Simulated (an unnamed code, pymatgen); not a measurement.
# An unknown phase: cell and symmetry from its lines

A single-phase powder gives the lines below with Cu Kα (mean) X-rays, λ = 1.54184 Å. It contains Cd and Ru.

Simulated with pymatgen: kinematic powder X-ray diffraction, neutral independent atoms without anomalous dispersion, Lorentz-polarisation factor of an unpolarised beam without monochromator; no thermal factor. Listed are lines of intensity 1 or more between 5° and 80°.

2θ in degrees (relative intensity): 21.236 (3.0), 35.023 (31), 41.322 (100), 43.249 (37), 50.369 (3.5), 62.822 (11), 67.117 (30), 73.997 (26)

Find the lattice, the cell and the symmetry.

Take 1/d² = (2 sin θ/λ)² for each line. The values are whole multiples N of one number, 0.019043 Å⁻², so the metric is cubic with N = h² + k² + l².

```
2θ (°)  1/d² (Å⁻²)   N       hkl  a = d√N (Å)
21.236     0.05713   3       111       7.2467
35.023     0.15234   8       220       7.2466
41.322     0.20947  11       311       7.2465
43.249     0.22851  12       222       7.2466
50.369     0.30468  16       400       7.2466
62.822     0.45703  24       422       7.2466
67.117     0.51416  27  511, 333       7.2466
73.997     0.60936  32       440       7.2466
```

Cell: a = 7.2466 Å; volume 380.5 Å³.

All indices obey h, k, l all odd or all even, so the lattice is face-centred (F). Further conditions: 0kl: k+l=4n (conditions on zones mark glide planes, those on rows screw axes). Absences alone leave Fd-3 and Fd-3m; intensities must choose among them.

The lines alone don't give the cell's content. In the model, 8 formula units of CdRu2 fill the cell, 15.9 Å³ a site, density 10.98 g/cm³.

The pattern was computed from this structure, CdRu2, Fd-3m (no. 227, origin choice 1):

```csv
site,atom,x,y,z
8b,Cd,0,0,1/2
16c,Ru,5/8,7/8,3/8
```

The structure is made up (other elements in a known structure type) and was relaxed with DFT (PBEsol) in that symmetry; it need not be stable.

Wall times of the underlying runs (CdRu2), all on 4 threads of Arm Neoverse V1, shared host:

| program | run | level | atoms | k-mesh | cutoff | wall time |
| --- | --- | --- | --- | --- | --- | --- |
| pymatgen | X-ray powder pattern | – | – | – | – | 1.6 s |
| unnamed code | cell relaxation | PBEsol | 6 | 7×7×7 | 420 eV | 13 s |

[Logs are printed without paths, hosts, clocks, repeated set-up lines and the standing remarks that a program may print on its own settings, such as how far it seeks lower states.]

[A formula made up here can match a known compound.]
